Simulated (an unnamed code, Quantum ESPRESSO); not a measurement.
# Mo(100), 5 layers: capacitance across a vacuum gap, part 5 of 6

How does the Fermi level of Mo(100), 5 layers move as charge is added against a counter-electrode?

Quantum ESPRESSO 7.5; plane-wave DFT, PBE, GBRV ultrasoft pseudopotentials; geometry by the unnamed code with PAW datasets.

So far. Step 8 (Self-consistent run: charge 0.0595 e): The electrode's potential over the Fermi level goes from 6.081 to 8.372 eV, the far face's from 3.974 to 3.976 eV. Step 8 (Self-consistent run: charge 0.0595 e): Gauss's law asks for a slope of 180.95 q/A = 1.085 eV/Å in the gap; the run gives 1.079.

## (10) Self-consistent run: constant Fermi level -5.0 eV

GC-SCF turns the question round: the Fermi level is set (gcscf_mu, against the electrode) and the charge is found.

Input file mu0.in:

```
&control
  prefix = 'mu0'
  outdir = './out'
  pseudo_dir = './pseudo'
  calculation = 'scf'
  tprnfor = .true.
/
&system
  ibrav = 0
  nat = 5
  ntyp = 1
  ecutwfc = 40
  ecutrho = 200
  occupations = 'smearing'
  smearing = 'mv'
  degauss = 0.02
  assume_isolated = 'esm'
  esm_bc = 'bc3'
  lgcscf = .true.
  gcscf_mu = -5.0
  gcscf_conv_thr = 0.001
/
&electrons
  conv_thr = 1e-09
  mixing_beta = 0.2
  electron_maxstep = 160
  mixing_mode = 'TF'
  diagonalization = 'rmm-davidson'
  diago_rmm_conv = .false.
  diago_full_acc = .true.
/
ATOMIC_SPECIES
  Mo  95.9500  mo_pbe_v1.uspp.F.UPF
CELL_PARAMETERS angstrom
  3.15000000000000 0.00000000000000 0.00000000000000
  0.00000000000000 3.15000000000000 0.00000000000000
  0.00000000000000 0.00000000000000 21.30000000000000
ATOMIC_POSITIONS crystal
  Mo  0.000000000000 0.000000000000 -0.074570677189
  Mo  0.500000000000 0.500000000000 -0.000627015289
  Mo  0.000000000000 0.000000000000 0.073316646711
  Mo  0.500000000000 0.500000000000 0.150047345397
  Mo  0.000000000000 0.000000000000 0.215415747611
K_POINTS automatic
  8 8 1 0 0 0
```

Launch:

```bash
$ OMP_NUM_THREADS=1 mpirun -n 4 pw.x -nk 4 -in mu0.in > mu0.out
```

The log of the run:

```text
[banner, memory and clock lines left out]
Program PWSCF v.7.5 starts
[citation notice left out]

[...]
Message from routine iosys:
[...]
Message from routine setup:
[...]
bravais-lattice index     =            0
     lattice parameter (alat)  =       5.9526  a.u.
     unit-cell volume          =    1426.2554 (a.u.)^3
     number of atoms/cell      =            5
     number of atomic types    =            1
     number of electrons       =        70.00
     number of Kohn-Sham states=           42
     kinetic-energy cutoff     =      40.0000  Ry
     charge density cutoff     =     200.0000  Ry
     scf convergence threshold =      1.0E-09
     mixing beta               =       0.2000
     number of iterations used =            8  TF        mixing
     Exchange-correlation= SLA  PW   PBE  PBE
                           (   1   4   3   4   0   0   0)

     Effective Screening Medium Method
     Boundary Conditions: Vacuum-Slab-Metal
     total charge in unit cell        =   0.0000
     grid points for fit at edges     =        4

     >>>>> Grand-Canonical SCF is activated <<<<<
     Initial Total Charge  =     0.000000 e
     Target Fermi Energy   =    -5.000000 eV
     Thr. of Fermi Energy  =     0.001000 eV
     Wave-shift of Kerker  =     0.400000 bohr^-1
     Wave-shift of Hartree =     1.500000 bohr^-1
     Mixing Rate of Fermi  =     0.050000

[...]
PseudoPot. # 1 for Mo read from file:
     ./pseudo/mo_pbe_v1.uspp.F.UPF
     Pseudo is Ultrasoft + core correction, Zval = 14.0
     Generated by new atomic code, or converted to UPF format
     Using radial grid of  889 points,  6 beta functions with:
                l(1) =   0
                l(2) =   0
                l(3) =   1
                l(4) =   1
                l(5) =   2
                l(6) =   2
     Q(r) pseudized with  6 coefficients,  rinner =    1.000   1.000   1.000
                                                       1.000   1.000

     atomic species   valence    mass     pseudopotential
     Mo               14.00    95.95000     Mo( 1.00)

      8 Sym. Ops. (no inversion) found

[...]
number of k points=    15  Marzari-Vanderbilt smearing, width (Ry)=  0.0200
[...]
Dense  grid:    68053 G-vectors     FFT dimensions: (  27,  27, 192)

     Smooth grid:    48479 G-vectors     FFT dimensions: (  24,  24, 180)

     Initial potential from superposition of free atoms

     starting charge      69.9947, renormalised to      70.0000

     negative rho (up, down):  4.347E-03 0.000E+00
     Starting wfcs are   65 randomized atomic wfcs

     Self-consistent Calculation

     iteration #  1     ecut=    40.00 Ry     beta= 0.20
     Davidson diagonalization with overlap
     ethr =  1.00E-05,  avg # of iterations = 29.3

     negative rho (up, down):  4.087E-03 0.000E+00

     total energy              =    -696.43619394 Ry
     estimated scf accuracy    <       0.28648945 Ry

     total charge of GC-SCF    =      -0.02252038 e
     the Fermi energy          =      -8.03221652 eV
                        (error :       3.03221652 eV)

     iteration #  2     ecut=    40.00 Ry     beta= 0.20
[...]
negative rho (up, down):  3.925E-03 0.000E+00

[...]
total energy              =    -696.47352854 Ry
     estimated scf accuracy    <       0.15295658 Ry

     total charge of GC-SCF    =      -0.02206088 e
     the Fermi energy          =      -4.89488980 eV
                        (error :       0.10511020 eV)

     iteration #  3     ecut=    40.00 Ry     beta= 0.20
     RMM-DIIS diagonalization
[...]
negative rho (up, down):  3.822E-03 0.000E+00

[...]
total energy              =    -696.46047104 Ry
     estimated scf accuracy    <       0.11348769 Ry

     total charge of GC-SCF    =      -0.02323677 e
     the Fermi energy          =      -5.26830893 eV
                        (error :       0.26830893 eV)

     iteration #  4     ecut=    40.00 Ry     beta= 0.20
     RMM-DIIS diagonalization
[...]
negative rho (up, down):  3.262E-03 0.000E+00

[...]
total energy              =    -696.34616030 Ry
     estimated scf accuracy    <       0.07699916 Ry

     total charge of GC-SCF    =      -0.01841019 e
     the Fermi energy          =      -4.60392565 eV
                        (error :       0.39607435 eV)

     iteration #  5     ecut=    40.00 Ry     beta= 0.20
[...]
negative rho (up, down):  3.077E-03 0.000E+00

[...]
total energy              =    -696.36505429 Ry
     estimated scf accuracy    <       0.05352862 Ry

     total charge of GC-SCF    =      -0.01198374 e
     the Fermi energy          =      -4.73565964 eV
                        (error :       0.26434036 eV)

     iteration #  6     ecut=    40.00 Ry     beta= 0.20
     RMM-DIIS diagonalization
[...]
negative rho (up, down):  2.993E-03 0.000E+00

[...]
total energy              =    -696.39642741 Ry
     estimated scf accuracy    <       0.01082545 Ry

     total charge of GC-SCF    =      -0.01076156 e
     the Fermi energy          =      -4.78385400 eV
                        (error :       0.21614600 eV)

[...]
iteration # 39     ecut=    40.00 Ry     beta= 0.20
     RMM-DIIS diagonalization
[...]
negative rho (up, down):  4.417E-03 0.000E+00

[...]
total energy              =    -696.38746956 Ry
     estimated scf accuracy    <          2.1E-09 Ry

     total charge of GC-SCF    =       0.01512097 e
     the Fermi energy          =      -4.99976133 eV
                        (error :       0.00023867 eV)

     iteration # 40     ecut=    40.00 Ry     beta= 0.20
[...]
negative rho (up, down):  4.415E-03 0.000E+00

[...]
total energy              =    -696.38754174 Ry
     estimated scf accuracy    <          1.8E-09 Ry

     total charge of GC-SCF    =       0.01512717 e
     the Fermi energy          =      -4.99980031 eV
                        (error :       0.00019969 eV)

     iteration # 41     ecut=    40.00 Ry     beta= 0.20
     RMM-DIIS diagonalization
[...]
negative rho (up, down):  4.423E-03 0.000E+00

[...]
total energy              =    -696.38758481 Ry
     estimated scf accuracy    <          2.6E-09 Ry

     total charge of GC-SCF    =       0.01514020 e
     the Fermi energy          =      -4.99981323 eV
                        (error :       0.00018677 eV)

     iteration # 42     ecut=    40.00 Ry     beta= 0.20
     RMM-DIIS diagonalization
[...]
negative rho (up, down):  4.413E-03 0.000E+00

[...]
End of self-consistent calculation

          k = 0.0000 0.0000 0.0000 (  6053 PWs)   bands (ev):

   -66.2462 -66.0233 -65.9506 -65.7722 -65.6180 -40.4867 -40.4078 -40.4078
   -40.2725 -40.1451 -40.1444 -40.1444 -39.8940 -39.8940 -39.7777 -39.5594
   -39.5567 -39.5567 -39.3725 -39.3725 -11.5164 -10.0571  -9.9435  -9.7851
    -9.0554  -8.5513  -8.4715  -7.2977  -6.2606  -6.2606  -6.0735  -5.7898
    -5.7898  -5.2547  -5.1805  -5.1036  -5.0699  -5.0699  -4.9909  -3.7718
    -3.7659  -3.6498

          k = 0.0000 0.1250 0.0000 (  6064 PWs)   bands (ev):

   -66.2322 -66.0114 -65.9472 -65.7785 -65.6269 -40.5377 -40.4909 -40.3752
   -40.2623 -40.2235 -40.1198 -40.0490 -39.9991 -39.8918 -39.6662 -39.6401
   -39.5755 -39.5229 -39.4004 -39.3891 -11.2069  -9.8374  -9.7609  -9.5556
    -8.9418  -8.5184  -8.3173  -7.2209  -6.6788  -6.5120  -6.4312  -5.8122
    -5.6745  -5.6097  -5.5580  -4.9834  -4.8007  -4.4951  -4.3803  -4.2606
    -4.0029  -3.4591

[...]
the Fermi energy is    -4.9998 ev

!    total energy              =    -696.38750212 Ry
     estimated scf accuracy    <          6.7E-10 Ry

!    total charge of GC-SCF    =       0.01519789 e
     smearing contrib. (-TS)   =      -0.00166261 Ry
     internal energy E=F+TS    =    -696.38583951 Ry

     The total energy is F=E-TS. E is the sum of the following terms:
     one-electron contribution =  -51390.27992004 Ry
     hartree contribution      =   25671.55164100 Ry
     xc contribution           =     -96.45725459 Ry
     ewald contribution        =   25118.80527925 Ry
     pot.stat. contrib. (-muN) =      -0.00558512 Ry

     convergence has been achieved in  42 iterations

     negative rho (up, down):  4.413E-03 0.000E+00

     Forces acting on atoms (cartesian axes, Ry/au):

     atom    1 type  1   force =     0.00000000    0.00000000    0.04509160
     atom    2 type  1   force =     0.00000000    0.00000000   -0.03408879
     atom    3 type  1   force =     0.00000000    0.00000000   -0.01010208
     atom    4 type  1   force =     0.00000000    0.00000000    0.00042863
     atom    5 type  1   force =     0.00000000    0.00000000   -0.00135351

     Total force =     0.057440     Total SCF correction =     0.000885

[...]
```

Numbers from this step:

- Fermi energy: -5.000 eV
- charge found by GC-SCF: 0.01520 e
- vacuum line at the lower end of the cell, over the Fermi level: 3.970 eV
- slope of the potential above: 0.2761 eV/Å
- vacuum line at the upper end of the cell, over the Fermi level: 4.999 eV

The potential energy, planar mean oscillates, so the rows of the table below give means over windows of 1.55 Å about each position, cut where the curve ends. Its maxima inside the range that stand out by 2 % of the span (Å: eV): -0.8: -7.99, 0.8: -8.42, 2.3: -7.57, 3.9: -12.0. Its minima: -1.6: -23.5, 0.0: -24.0, 1.6: -24.1, 3.2: -24.2, 4.5: -23.8.

Electrostatic potential energy of an electron; zero at the Fermi level. The potential energy, planar mean by z; means over each step:

z (Å), potential energy, planar mean (eV) and a bar from the least value:
```
    -9.88        4.0 #############################
    -8.32        4.0 #############################
    -6.77        4.0 #############################
    -5.22        3.9 #############################
    -3.67        3.3 ############################
    -2.12      -10.7 ##########
    -0.57      -15.8 ###
     0.98      -16.1 ###
     2.53      -15.3 ####
     4.08      -18.4 
     5.63       -2.7 ####################
     7.18        3.9 #############################
     8.73        4.5 ##############################
    10.28        4.8 ##############################
```

Gauss's law asks for a slope of 180.95 q/A = 0.277 eV/Å in the gap; the run gives 0.276.

## (11) Self-consistent run: constant Fermi level -6.0 eV

mu1.in is the input of step 10 with these lines changed:

```diff
@@ -1,3 +1,3 @@
 &control
-  prefix = 'mu0'
+  prefix = 'mu1'
   outdir = './out'
@@ -19,3 +19,3 @@
   lgcscf = .true.
-  gcscf_mu = -5.0
+  gcscf_mu = -6.0
   gcscf_conv_thr = 0.001
```

Launch:

```bash
$ OMP_NUM_THREADS=1 mpirun -n 4 pw.x -nk 4 -in mu1.in > mu1.out
```

The log of the run:

```text
[banner, memory and clock lines left out]
Program PWSCF v.7.5 starts
[...]
Message from routine iosys:
[...]
Message from routine setup:
[...]
number of electrons       =        70.00
     number of Kohn-Sham states=           42
     kinetic-energy cutoff     =      40.0000  Ry
     charge density cutoff     =     200.0000  Ry
[...]
number of k points=    15  Marzari-Vanderbilt smearing, width (Ry)=  0.0200
[...]
Dense  grid:    68053 G-vectors     FFT dimensions: (  27,  27, 192)
[...]
negative rho (up, down):  4.347E-03 0.000E+00
     Starting wfcs are   65 randomized atomic wfcs
[...]
negative rho (up, down):  4.082E-03 0.000E+00
[...]
estimated scf accuracy    <       0.28781584 Ry
[...]
the Fermi energy          =      -8.08221652 eV
[...]
negative rho (up, down):  3.909E-03 0.000E+00
[...]
estimated scf accuracy    <       0.12983525 Ry
[...]
the Fermi energy          =      -6.04224126 eV
[...]
negative rho (up, down):  3.459E-03 0.000E+00
[...]
estimated scf accuracy    <       0.08685630 Ry
[...]
the Fermi energy          =      -5.90503360 eV
[...]
negative rho (up, down):  3.216E-03 0.000E+00
[...]
estimated scf accuracy    <       0.03465358 Ry
[...]
the Fermi energy          =      -5.20825244 eV
[...]
negative rho (up, down):  3.006E-03 0.000E+00
[...]
estimated scf accuracy    <       0.04182837 Ry
[...]
the Fermi energy          =      -5.73394537 eV
[...]
negative rho (up, down):  2.954E-03 0.000E+00
[...]
estimated scf accuracy    <       0.01245374 Ry
[...]
the Fermi energy          =      -5.88515768 eV
[...]
negative rho (up, down):  2.518E-03 0.000E+00
[...]
estimated scf accuracy    <       0.00612790 Ry
[...]
the Fermi energy          =      -5.85654377 eV
[...]
negative rho (up, down):  2.438E-03 0.000E+00
[...]
estimated scf accuracy    <       0.01083234 Ry
[...]
the Fermi energy          =      -5.80179750 eV
[...]
negative rho (up, down):  2.241E-03 0.000E+00
[...]
estimated scf accuracy    <       0.00085685 Ry
[...]
the Fermi energy          =      -5.93883693 eV
[...]
negative rho (up, down):  2.120E-03 0.000E+00
[...]
estimated scf accuracy    <       0.00096541 Ry
[...]
the Fermi energy          =      -5.90544628 eV
[...]
negative rho (up, down):  1.839E-03 0.000E+00
[...]
estimated scf accuracy    <       0.00099347 Ry
[...]
the Fermi energy          =      -5.94268966 eV
[...]
negative rho (up, down):  1.749E-03 0.000E+00
[...]
estimated scf accuracy    <       0.00028548 Ry
[...]
the Fermi energy          =      -5.95084602 eV
[...]
negative rho (up, down):  1.588E-03 0.000E+00
[...]
estimated scf accuracy    <       0.00010707 Ry
[...]
the Fermi energy          =      -5.94920180 eV
[...]
negative rho (up, down):  1.468E-03 0.000E+00
[...]
estimated scf accuracy    <       0.00005659 Ry
[...]
the Fermi energy          =      -5.93272633 eV
[...]
negative rho (up, down):  1.374E-03 0.000E+00
[...]
estimated scf accuracy    <       0.00003950 Ry
[...]
the Fermi energy          =      -5.95535464 eV
[...]
negative rho (up, down):  1.321E-03 0.000E+00
[...]
estimated scf accuracy    <       0.00002269 Ry
[...]
the Fermi energy          =      -5.96251974 eV
[...]
negative rho (up, down):  1.325E-03 0.000E+00
[...]
estimated scf accuracy    <       0.00004727 Ry
[...]
the Fermi energy          =      -5.96664138 eV
[...]
negative rho (up, down):  1.365E-03 0.000E+00
[...]
estimated scf accuracy    <       0.00001124 Ry
[...]
the Fermi energy          =      -5.97512967 eV
[...]
negative rho (up, down):  1.667E-03 0.000E+00
[...]
estimated scf accuracy    <       0.00000469 Ry
[...]
the Fermi energy          =      -5.97838606 eV
[...]
negative rho (up, down):  1.877E-03 0.000E+00
[...]
estimated scf accuracy    <       0.00000256 Ry
[...]
the Fermi energy          =      -5.98377077 eV
[...]
negative rho (up, down):  2.148E-03 0.000E+00
[...]
estimated scf accuracy    <       0.00000168 Ry
[...]
the Fermi energy          =      -5.98589120 eV
[...]
negative rho (up, down):  2.619E-03 0.000E+00
[...]
estimated scf accuracy    <       0.00000139 Ry
[...]
the Fermi energy          =      -5.98975199 eV
[...]
negative rho (up, down):  2.998E-03 0.000E+00
[...]
estimated scf accuracy    <       0.00000084 Ry
[...]
the Fermi energy          =      -5.99357208 eV
[...]
negative rho (up, down):  3.212E-03 0.000E+00
[...]
estimated scf accuracy    <       0.00000072 Ry
[...]
the Fermi energy          =      -5.99585064 eV
[...]
negative rho (up, down):  3.492E-03 0.000E+00
[...]
estimated scf accuracy    <       0.00000048 Ry
[...]
the Fermi energy          =      -5.99652889 eV
[...]
negative rho (up, down):  3.570E-03 0.000E+00
[...]
estimated scf accuracy    <       0.00000040 Ry
[...]
the Fermi energy          =      -5.99773638 eV
[...]
negative rho (up, down):  4.060E-03 0.000E+00
[...]
estimated scf accuracy    <       0.00000027 Ry
[...]
the Fermi energy          =      -5.99815949 eV
[...]
negative rho (up, down):  4.319E-03 0.000E+00
[...]
estimated scf accuracy    <       0.00000017 Ry
[...]
the Fermi energy          =      -5.99971580 eV
[...]
negative rho (up, down):  4.279E-03 0.000E+00
[...]
estimated scf accuracy    <       0.00000016 Ry
[...]
the Fermi energy          =      -6.00060459 eV
[...]
negative rho (up, down):  4.486E-03 0.000E+00
[...]
estimated scf accuracy    <       0.00000011 Ry
[...]
the Fermi energy          =      -6.00064931 eV
[...]
negative rho (up, down):  4.389E-03 0.000E+00
[...]
estimated scf accuracy    <       0.00000007 Ry
[...]
the Fermi energy          =      -6.00051108 eV
[...]
negative rho (up, down):  4.547E-03 0.000E+00
[...]
estimated scf accuracy    <       0.00000004 Ry
[...]
the Fermi energy          =      -6.00045956 eV
[...]
negative rho (up, down):  4.659E-03 0.000E+00
[...]
estimated scf accuracy    <       0.00000003 Ry
[...]
the Fermi energy          =      -6.00072912 eV
[...]
negative rho (up, down):  4.636E-03 0.000E+00
[...]
estimated scf accuracy    <       0.00000001 Ry
[...]
the Fermi energy          =      -6.00078272 eV
[...]
negative rho (up, down):  4.556E-03 0.000E+00
[...]
estimated scf accuracy    <       0.00000001 Ry
[...]
the Fermi energy          =      -6.00052508 eV
[...]
negative rho (up, down):  4.566E-03 0.000E+00
[...]
estimated scf accuracy    <          5.7E-09 Ry
[...]
the Fermi energy          =      -5.99979686 eV
[...]
negative rho (up, down):  4.542E-03 0.000E+00
[...]
estimated scf accuracy    <          5.4E-09 Ry
[...]
the Fermi energy          =      -5.99983510 eV
[...]
negative rho (up, down):  4.512E-03 0.000E+00
[...]
estimated scf accuracy    <          3.1E-09 Ry
[...]
the Fermi energy          =      -5.99973366 eV
[...]
negative rho (up, down):  4.538E-03 0.000E+00
[...]
estimated scf accuracy    <          2.6E-09 Ry
[...]
the Fermi energy          =      -5.99962813 eV
[...]
negative rho (up, down):  4.526E-03 0.000E+00
[...]
estimated scf accuracy    <          2.1E-09 Ry
[...]
the Fermi energy          =      -5.99974291 eV
[...]
negative rho (up, down):  4.516E-03 0.000E+00
[...]
estimated scf accuracy    <          1.3E-09 Ry
[...]
the Fermi energy          =      -5.99975691 eV
[...]
negative rho (up, down):  4.539E-03 0.000E+00
[...]
the Fermi energy is    -5.9997 ev
!    total energy              =    -696.38899481 Ry
     estimated scf accuracy    <          5.8E-10 Ry
!    total charge of GC-SCF    =       0.02872458 e
     smearing contrib. (-TS)   =      -0.00163865 Ry
     internal energy E=F+TS    =    -696.38735616 Ry
[...]
one-electron contribution =  -51385.13691742 Ry
     hartree contribution      =   25666.41045127 Ry
     xc contribution           =     -96.45350195 Ry
     ewald contribution        =   25118.80527925 Ry
[...]
convergence has been achieved in  42 iterations
     negative rho (up, down):  4.539E-03 0.000E+00
[...]
Total force =     0.057401     Total SCF correction =     0.000428
[...]
```

This step gave:

| Property | Result |
| --- | --- |
| Fermi energy | -6.000 eV |
| charge found by GC-SCF | 0.02872 e |
| vacuum line at the lower end of the cell, over the Fermi level | 3.971 eV |
| slope of the potential above | 0.5213 eV/Å |
| vacuum line at the upper end of the cell, over the Fermi level | 5.998 eV |

Gauss's law asks for a slope of 180.95 q/A = 0.524 eV/Å in the gap; the run gives 0.521.

(Part 5 of 6 ends here.)

[Logs are printed without paths, hosts, clocks, repeated set-up lines and the standing remarks that a program may print on its own settings, such as how far it seeks lower states.]

[Hosts, paths, dates, database ids (printed as entryN), source tags and the programs' standing remarks are cut or masked in the printed files.]

[Maps of the electrostatic potential energy from the unnamed code leave out the sawtooth potential of an applied field or a dipole correction, so their vacuum need not be flat; planar profiles and work functions include it.]
